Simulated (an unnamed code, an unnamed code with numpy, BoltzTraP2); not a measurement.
# LaAgS2 (invented, alpha-NaFeO2 type): band edges, effective masses and transport, part 3 of 3

How do electrons and holes move in LaAgS2 (invented, alpha-NaFeO2 type)? Find the band edges, their curvature and the transport coefficients against doping.

unnamed code; DFT LDA, scalar-relativistic, plane waves, PAW.

So far, gap on the ground-state mesh (eV): step 2 (a first look on a coarse mesh) 1.91; step 3 (relaxing the structure) 1.93; step 5 (tight relaxation) 1.92; step 6 (bands over the whole zone) 1.92.

**10. Boltzmann transport at constant relaxation time**

Boltzmann transport with one relaxation time: doping only moves the chemical potential, and τ drops out of the Seebeck and Hall coefficients.

This step: DFT LDA, scalar-relativistic, plane waves, PAW (unnamed code with numpy post-processing).

This step gave:

```yaml
hole_density_of_states_mass_at_300_k: 2.92 m_e, all valleys
electron_density_of_states_mass_at_300_k: 2.54 m_e, all valleys; rough where light
gap_used: 1.853 eV
```

Rigid bands, constant relaxation time; rows that the mesh does not resolve are left out; y agrees with x. Transport, by row, the first 40 of 48 rows:

```csv
T (K),"doping (cm^-3, + holes)",mu - E_VBM (eV),S x (uV/K),S z (uV/K),sigma/tau x (1/(Ω m s)),sigma/tau z (1/(Ω m s)),kappa_e/tau x (W/(m K s)),kappa_e/tau z (W/(m K s)),S² sigma/tau x (W/(m K² s)),S² sigma/tau z (W/(m K² s)),"R_H, B along z (cm³/C)",Lorenz number (1e-8 V²/K²),conductivity mass (m_e),minority/majority carriers,mean S with tau ~ 1/DOS (uV/K)
300,-1.00e21,1.975,-80.6,-85.9,3.83e19,1.88e19,2.55e14,1.30e14,2.49e11,1.39e11,-0.00513,2.23,0.886,8.40e-35,-22.6
300,-3.00e20,1.904,-144,-145.8,1.34e19,6.46e18,8.08e13,4.03e13,2.78e11,1.37e11,-0.0168,2.02,0.762,4.30e-33,-91.1
300,-1.00e20,1.861,-223.4,-224.2,4.69e18,2.26e18,2.66e13,1.32e13,2.34e11,1.14e11,-0.0499,1.9,0.726,6.80e-32,-168.7
300,-3.00e19,1.824,-321.2,-321.7,1.43e18,6.90e17,7.91e12,3.91e12,1.48e11,7.14e10,-0.166,1.85,0.713,9.40e-31,-265
300,-1.00e19,1.794,-414.1,-414.5,4.80e17,2.31e17,2.63e12,1.30e12,8.23e10,3.97e10,-0.497,1.83,0.71,9.10e-30,-357.4
300,-3.00e18,1.762,-517.2,-517.6,1.44e17,6.95e16,7.87e11,3.88e11,3.86e10,1.86e10,-1.66,1.83,0.709,1.00e-28,-460.3
300,-1.00e18,1.734,-611.7,-612.1,4.81e16,2.32e16,2.62e11,1.29e11,1.80e10,8.68e9,-4.96,1.83,0.708,9.30e-28,-554.7
300,-1.00e17,1.674,-810,-810.5,4.81e15,2.32e15,2.62e10,1.29e10,3.16e9,1.52e9,-49.6,1.82,0.708,9.30e-26,-753
300,1.00e17,0.1843,858.6,863.6,5.41e15,4.48e15,3.61e10,3.04e10,3.99e9,3.34e9,42.3,2.23,0.553,9.30e-26,757
300,1.00e18,0.1248,660.3,665.3,5.41e16,4.48e16,3.61e11,3.04e11,2.36e10,1.98e10,4.23,2.23,0.553,9.30e-28,558.8
300,3.00e18,0.0962,566,570.9,1.62e17,1.34e17,1.08e12,9.10e11,5.19e10,4.37e10,1.41,2.23,0.553,1.00e-28,464.5
300,1.00e19,0.0647,463.2,468.1,5.40e17,4.47e17,3.59e12,3.02e12,1.16e11,9.79e10,0.423,2.23,0.554,9.10e-30,362
300,3.00e19,0.0352,371.2,376.1,1.61e18,1.34e18,1.07e13,9.00e12,2.22e11,1.89e11,0.141,2.22,0.556,9.70e-31,270.8
300,1.00e20,5.00e-4,275.7,280.5,5.30e18,4.42e18,3.46e13,2.91e13,4.03e11,3.47e11,0.0419,2.18,0.563,7.60e-32,178.7
300,3.00e20,-0.0364,198,202.3,1.54e19,1.30e19,9.67e13,8.14e13,6.05e11,5.32e11,0.0138,2.09,0.578,6.10e-33,113.5
300,1.00e21,-0.0899,121.2,123.4,4.86e19,4.19e19,2.91e14,2.46e14,7.14e11,6.39e11,0.00409,1.98,0.607,2.30e-34,77.6
600,-1.00e21,1.942,-147.2,-155.5,3.18e19,1.61e19,3.28e14,1.80e14,6.89e11,3.90e11,-0.00545,1.75,1.06,2.40e-17,-72.4
600,-3.00e20,1.857,-232.5,-239.4,1.08e19,5.37e18,1.10e14,5.92e13,5.84e11,3.08e11,-0.018,1.72,0.939,4.20e-16,-159.7
600,-1.00e20,1.792,-320.7,-327.1,3.75e18,1.86e18,3.75e13,2.02e13,3.86e11,1.98e11,-0.0535,1.7,0.903,4.40e-15,-248.8
600,-3.00e19,1.727,-422.1,-428.2,1.14e18,5.64e17,1.14e13,6.10e12,2.03e11,1.03e11,-0.178,1.69,0.89,5.20e-14,-350.4
600,-1.00e19,1.67,-516.1,-522.1,3.82e17,1.89e17,3.79e12,2.04e12,1.02e11,5.14e10,-0.534,1.68,0.887,4.70e-13,-444.5
600,-3.00e18,1.607,-619.6,-625.6,1.15e17,5.66e16,1.14e12,6.12e11,4.41e10,2.22e10,-1.78,1.68,0.886,5.30e-12,-548
600,-1.00e18,1.55,-714.2,-720.2,3.83e16,1.89e16,3.80e11,2.04e11,1.95e10,9.80e9,-5.33,1.68,0.885,4.80e-11,-642.6
600,-1.00e17,1.431,-912.6,-918.6,3.83e15,1.89e15,3.80e10,2.04e10,3.19e9,1.59e9,-53.3,1.68,0.885,4.80e-9,-841
600,1.00e17,0.4403,967.9,968.6,4.74e15,4.03e15,4.92e10,3.98e10,4.44e9,3.78e9,41.4,1.71,0.626,4.80e-9,887.2
600,1.00e18,0.3212,769.5,770.2,4.74e16,4.03e16,4.92e11,3.98e11,2.81e10,2.39e10,4.14,1.71,0.626,4.80e-11,688.8
600,3.00e18,0.2643,674.9,675.5,1.42e17,1.21e17,1.48e12,1.19e12,6.47e10,5.52e10,1.38,1.71,0.626,5.30e-12,594.3
600,1.00e19,0.2019,571.3,571.9,4.74e17,4.03e17,4.92e12,3.98e12,1.55e11,1.32e11,0.414,1.71,0.626,4.70e-13,490.9
600,3.00e19,0.1446,477,477.6,1.42e18,1.21e18,1.47e13,1.19e13,3.23e11,2.75e11,0.138,1.71,0.627,5.20e-14,397.3
600,1.00e20,0.0805,374.6,375,4.71e18,4.01e18,4.88e13,3.95e13,6.61e11,5.64e11,0.0413,1.7,0.63,4.50e-15,297.4
600,3.00e20,0.0188,283.4,283.3,1.40e19,1.19e19,1.44e14,1.17e14,1.12e12,9.55e11,0.0137,1.7,0.637,4.60e-16,212.4
600,1.00e21,-0.0594,188.3,186.7,4.48e19,3.84e19,4.70e14,3.79e14,1.59e12,1.34e12,0.00408,1.72,0.66,3.00e-17,132.8
900,-1.00e21,1.893,-189.4,-202.8,2.55e19,1.34e19,3.00e14,1.88e14,9.16e11,5.53e11,-0.00574,1.36,1.31,2.70e-11,-118.7
900,-3.00e20,1.785,-284.8,-297,8.42e18,4.36e18,9.88e13,6.06e13,6.83e11,3.84e11,-0.0193,1.35,1.2,3.70e-10,-212.9
900,-1.00e20,1.695,-376.7,-388.4,2.89e18,1.49e18,3.38e13,2.06e13,4.10e11,2.25e11,-0.0578,1.35,1.16,3.50e-9,-304.7
900,-3.00e19,1.6,-479.4,-491,8.77e17,4.50e17,1.03e13,6.24e12,2.01e11,1.09e11,-0.192,1.35,1.15,4.00e-8,-407.4
900,-1.00e19,1.514,-573.7,-585.3,2.93e17,1.50e17,3.43e12,2.08e12,9.65e10,5.16e10,-0.577,1.35,1.15,3.60e-7,-501.7
900,-3.00e18,1.42,-677.4,-688.9,8.80e16,4.52e16,1.03e12,6.28e11,4.04e10,2.15e10,-1.92,1.35,1.15,4.00e-6,-605.4
900,-1.00e18,1.335,-771.9,-783.4,2.94e16,1.51e16,3.52e11,2.16e11,1.75e10,9.25e9,-5.77,1.38,1.15,3.60e-5,-699.9
900,-1.00e17,1.157,-957.4,-960.7,2.96e15,1.53e15,1.18e11,9.19e10,2.71e9,1.41e9,-56.6,4.9,1.14,0.0036,-889.7
```

Mean of the diagonal. Seebeck coefficient against p-type doping:

```csv
p-type doping (cm^-3),300 K (μV/K),600 K (μV/K),900 K (μV/K)
1.0e17,860,968,1013
1.0e18,662,770,820
3.0e18,568,675,725
1.0e19,465,572,622
3.0e19,373,477,527
1.0e20,277,375,424
3.0e20,199,283,330
1.0e21,122,188,230
```

The density of states has structure finer than the step of the table below, so its rows give means over 0.2 eV, whole bins alone (the curve runs from -1.5 to 3.34 eV). Peaks (eV: height): -0.40: 6.26, 2.56: 9.76, 2.88: 17.2, 3.16: 25.1, 3.22: 35.2.

Table of density of states by energy, zero at the valence-band maximum; means over each step:

```csv
energy (eV),density of states (states/eV/cell)
-1.4,1.06
-1.2,0.951
-1.0,2.23
-0.8,3.37
-0.6,4.86
-0.4,5.52
-0.2,2.73
0.0,0.438
0.2,0
0.4,0
0.6,0
0.8,0
1.0,0
1.2,0
1.4,0
1.6,0
1.8,0.0779
2.0,1.65
2.2,4.41
2.4,4.42
2.6,7.48
2.8,10.1
3.0,14.9
3.2,18.6
```

Settings: bands on 18×18×18 points, 3252 star functions (5 a point), sums on 112×112×112; no shift of the gap.

The thermal density-of-states mass of electrons, 2.5 mₑ, agrees with 2.3 mₑ from the curvature and the valley count.

**11. The same bands in BoltzTraP2**

BoltzTraP2 reads the same dense bands, as an independent check.

This step: DFT LDA, scalar-relativistic, plane waves, PAW; rigid bands, constant relaxation time (BoltzTraP2 26.3.1).

On the command line:

```bash
$ btp2 -vv -n 2 interpolate -m 5 -e -0.1 -E 0.1 boltztrap.boltztrap
$ btp2 -vv -n 2 integrate interpolation.bt2 200:900:200
```

Numbers of over 12 decimals in the logs are rounded to 6 here.

The program printed:

```text
[... loader messages cut ...]
INFO    │ successfully loaded a VASP calculation
INFO    │ Fermi energy: 0.422128
INFO    │ Number of independent second-order linear response tensors: 2
INFO    │ Nvalence (before BANDANA) = 42.0
INFO    │ BANDANA output
INFO    │ 16 0.273055 0.332200 True
INFO    │ 17 0.273290 0.332200 True
INFO    │ 18 0.286904 0.349916 True
INFO    │ 19 0.336405 0.381259 True
INFO    │ 20 0.345450 0.387567 True
INFO    │ 21 0.456690 0.483737 True
INFO    │ 22 0.473619 0.494305 True
INFO    │ 23 0.478102 0.498254 True
INFO    │ 24 0.490525 0.504379 True
INFO    │ 25 0.497867 0.505408 True
INFO    │ 26 0.500732 0.508191 True
INFO    │ 27 0.507757 0.516297 True
INFO    │ 28 0.511896 0.531942 True
INFO    │ 29 0.516804 0.548155 True
INFO    │ 30 0.520296 0.570108 True
INFO    │ Nvalence (after BANDANA chops off low and high lying bands) = 10.0
INFO    │ there are 580 irreducible k points in the input
INFO    │ 2900 irreducible k points have been requested
INFO    │ 12 unique rotations
INFO    │ 34800 total k points in the sphere
INFO    │ 3066 irreducible k points have been generated
INFO    │ the interpolation took 1.02 s
INFO    │ about to save the results to <dir>
INFO    │ saving the results took 0.244 s
INFO    │ successfully loaded a BT2 calculation
INFO    │ Fermi energy: 0.422128
INFO    │ sucessfully loaded interpolation.bt2
INFO    │ rebuilding the bands took 1.9 s
INFO    │ computing the DOS took 1.14 s
INFO    │ smoothing the DOS took 0.000793 s
INFO    │ Temperatures: [200. 400. 600. 800.]
INFO    │ Fermi level from DFT: 0.422128
INFO    │ Refined Fermi level: 0.422246
INFO    │ Intrinsic chemical potential for each T: [0.42224593 0.42224593 0.42224593 0.42224593]
INFO    │ Chemical potentials: [0.29643424 0.29675075 0.29706726 0.29738377 0.29770027 0.29801678
INFO    │  ...
INFO    │ computing the FD moments took 0.395 s
INFO    │ trace output file: interpolation.trace
INFO    │ conductivity/seebeck output file: interpolation.condtens
INFO    │ Hall coefficient output file: interpolation.halltens
INFO    │ JSON output file: interpolation.btj
```

The job ended after 8.9 s (2 threads of Intel Xeon at 2.60GHz (Ice Lake), shared host; peak memory 0.93 GiB; 12 s of CPU time).

Resolved: 1.6 or more steps of the interpolation mesh to the thermal or Fermi wavevector, and some 400 points in the thermal shell; interpolated between the rows of .condtens and .halltens to the stated doping; y agrees with x. Transport, by row, the first 40 of 48 rows:

```csv
T (K),"doping (cm^-3, + holes)",mu - E_VBM (eV),S x (uV/K),S z (uV/K),sigma/tau x (1/(Ω m s)),sigma/tau z (1/(Ω m s)),kappa_e/tau x (W/(m K s)),kappa_e/tau z (W/(m K s)),"R_H xyz, B along z (cm³/C)",resolved by the mesh
200,-1.00e21,1.981,-55,-56.7,4.01e19,1.94e19,1.84e14,9.32e13,-0.00501,yes
200,-3.00e20,1.912,-103.4,-103.3,1.40e19,6.77e18,5.95e13,2.89e13,-0.0166,no
200,-1.00e20,1.875,-175,-173.7,4.92e18,2.39e18,1.91e13,9.38e12,-0.0491,no
200,-3.00e19,1.847,-268.6,-266.7,1.49e18,7.30e17,5.63e12,2.76e12,-0.164,yes
200,-1.00e19,1.825,-359.9,-357.7,5.00e17,2.45e17,1.86e12,9.17e11,-0.493,no
200,-1.00e18,1.785,-556.8,-554.2,5.00e16,2.45e16,1.85e11,9.14e10,-4.94,no
200,1.00e18,0.0699,580.8,582,5.73e16,4.69e16,2.73e11,2.32e11,4.33,no
200,1.00e19,0.0293,385.2,386.7,5.71e17,4.67e17,2.74e12,2.33e12,0.432,no
200,3.00e19,0.0085,296.4,298.6,1.70e18,1.39e18,8.20e12,6.95e12,0.143,no
200,1.00e20,-0.018,210.4,213.8,5.55e18,4.54e18,2.68e13,2.27e13,0.0423,no
200,3.00e20,-0.0488,149.1,153.5,1.60e19,1.32e19,7.42e13,6.26e13,0.0138,no
200,1.00e21,-0.0954,89.5,92.4,4.97e19,4.26e19,2.10e14,1.79e14,0.00409,no
400,-1.00e21,1.966,-106.2,-111.9,3.63e19,1.80e19,3.00e14,1.55e14,-0.00523,yes
400,-3.00e20,1.892,-178.6,-181.7,1.26e19,6.15e18,9.73e13,4.98e13,-0.0171,yes
400,-1.00e20,1.842,-262.2,-264.2,4.40e18,2.14e18,3.26e13,1.66e13,-0.0508,yes
400,-3.00e19,1.796,-361.8,-363.4,1.34e18,6.53e17,9.76e12,4.97e12,-0.169,yes
400,-1.00e19,1.757,-455.3,-456.7,4.49e17,2.19e17,3.25e12,1.66e12,-0.506,yes
400,-1.00e18,1.677,-653.1,-654.4,4.50e16,2.19e16,3.24e11,1.65e11,-5.06,yes
400,1.00e18,0.1865,710,713.8,5.14e16,4.32e16,4.08e11,3.42e11,4.18,yes
400,1.00e19,0.1068,512.3,516,5.14e17,4.32e17,4.08e12,3.43e12,0.418,yes
400,3.00e19,0.0682,418.9,422.6,1.54e18,1.29e18,1.22e13,1.02e13,0.139,yes
400,1.00e20,0.024,319.2,322.8,5.08e18,4.28e18,3.99e13,3.34e13,0.0416,yes
400,3.00e20,-0.0206,233.4,236.6,1.49e19,1.27e19,1.15e14,9.59e13,0.0138,yes
400,1.00e21,-0.0819,147.1,148.5,4.75e19,4.09e19,3.61e14,3.01e14,0.00407,yes
600,-1.00e21,1.942,-147.3,-155.4,3.18e19,1.61e19,3.28e14,1.81e14,-0.00545,yes
600,-3.00e20,1.857,-232.6,-239,1.08e19,5.38e18,1.09e14,5.94e13,-0.0179,yes
600,-1.00e20,1.792,-320.8,-326.6,3.75e18,1.86e18,3.75e13,2.02e13,-0.0535,yes
600,-3.00e19,1.727,-422.2,-427.7,1.14e18,5.65e17,1.13e13,6.12e12,-0.178,yes
600,-1.00e19,1.67,-516.2,-521.6,3.82e17,1.89e17,3.79e12,2.04e12,-0.533,yes
600,-1.00e18,1.55,-714.3,-719.7,3.83e16,1.89e16,3.79e11,2.04e11,-5.33,yes
600,1.00e18,0.3213,769.3,770,4.74e16,4.03e16,4.90e11,3.97e11,4.14,yes
600,1.00e19,0.202,571.1,571.8,4.74e17,4.03e17,4.92e12,3.98e12,0.414,yes
600,3.00e19,0.1447,476.9,477.5,1.42e18,1.21e18,1.47e13,1.19e13,0.138,yes
600,1.00e20,0.0807,374.5,375,4.71e18,4.01e18,4.88e13,3.95e13,0.0413,yes
600,3.00e20,0.019,283.2,283.2,1.40e19,1.19e19,1.45e14,1.17e14,0.0137,yes
600,1.00e21,-0.0593,188.2,186.7,4.48e19,3.84e19,4.71e14,3.80e14,0.00407,yes
800,-1.00e21,1.911,-177.4,-188.9,2.75e19,1.43e19,3.12e14,1.88e14,-0.00565,yes
800,-3.00e20,1.811,-270.3,-280.4,9.14e18,4.67e18,1.04e14,6.11e13,-0.0188,yes
800,-1.00e20,1.73,-361.3,-370.9,3.15e18,1.60e18,3.56e13,2.09e13,-0.0564,yes
800,-3.00e19,1.645,-463.7,-473.1,9.56e17,4.85e17,1.08e13,6.31e12,-0.188,yes
```

Where its mesh resolves the carriers it lies within 1 µV/K of the own sums, in the mean over directions.

**12. Transport again, with the gap or the interpolation changed**

Another number of star functions tests whether the interpolation has settled.

This step: DFT LDA, scalar-relativistic, plane waves, PAW (unnamed code with numpy post-processing).

Mean of the diagonal. The Seebeck coefficient by n-type doping:

```csv
n-type doping (cm^-3),300 K (μV/K),600 K (μV/K),900 K (μV/K)
1.0e17,-810,-915,-958
1.0e18,-612,-716,-776
3.0e18,-517,-622,-681
1.0e19,-414,-518,-578
3.0e19,-321,-424,-483
1.0e20,-224,-323,-381
3.0e20,-145,-235,-289
1.0e21,-82.5,-150,-194
```

Mean of the diagonal. Table of Seebeck coefficient by p-type doping:

```csv
p-type doping (cm^-3),300 K (μV/K),600 K (μV/K),900 K (μV/K)
1.0e17,860,968,1013
1.0e18,662,770,820
3.0e18,568,675,726
1.0e19,465,572,622
3.0e19,373,477,527
1.0e20,278,375,424
3.0e20,200,284,330
1.0e21,122,188,231
```

Settings: bands on 18×18×18 points, 1322 star functions (2 a point), sums on 81×81×81; no shift of the gap.

For p-type 1e18 cm⁻³ at 900 K the Seebeck coefficient goes from 820 to 820 µV/K.

**13. Summary of results**

```yaml
gap: 1.853 eV, indirect
valence_band_maximum: k = (-0.76, -0.5, -0.24)
conduction_band_minimum: k = (0.05, 0.3, 0.3)
electron_masses_m: 0.343, 0.846, 1.24
electron_valleys: 6
hole_masses_m: 0.224, 0.9, 1.37
hole_valleys: 6
seebeck_coefficient_at_300_k_n_type_1e19_cm_minus3_x_y_z: -414, -414, -414 µV/K
seebeck_coefficient_at_300_k_p_type_1e19_cm_minus3_x_y_z: 463, 463, 468 µV/K
```

**Reading.** LaAgS2 (invented, alpha-NaFeO2 type) has an indirect gap of 1.85 eV at this level, from k = (-0.76, -0.5, -0.24) to k = (0.05, 0.3, 0.3), with conductivity masses of 0.61 mₑ (from the curvature) for electrons and 0.48 mₑ for holes. The conduction valley is strongly anisotropic: its heaviest mass is 3.6 times its lightest. A second conduction valley lies only 0.197 eV higher and fills at high doping or temperature. At 1e20 cm⁻³ and 300 K the power factor over τ is larger for holes, by a factor of 2.0; equal relaxation times are assumed, which favours heavy bands. BoltzTraP2 and the finer own interpolation differ by 0 µV/K in the median over 12 shared points, 0 at most. Between 1e17 and 1e18 cm⁻³ the Seebeck coefficient of holes falls by 198 µV/K, the (k/e) ln 10 = 198 µV/K a decade of a non-degenerate gas. At 300 K and 1e18 cm⁻³ the holes give a Lorenz number of 2.23e-8 V²/K², against 1.86e-8 for one parabolic band: non-parabolic or further bands raise it, and so does an edge that the interpolation resolves poorly, so the value is rough. Semilocal functionals usually give gaps that are too small, and light masses that are too light along with them. Spin–orbit coupling is left out, which can shift and split bands of the heavier elements. The structure was built on a prototype and is not known to exist; its stability against other structures was not tested.

[Launcher and loader lines and one remark on files are left out of these logs.]

[Logs are printed without paths, hosts, clocks, repeated set-up lines and the standing remarks that a program may print on its own settings, such as how far it seeks lower states.]

[Hosts, paths, dates, database ids (printed as entryN), source tags and the programs' standing remarks are cut or masked in the printed files.]
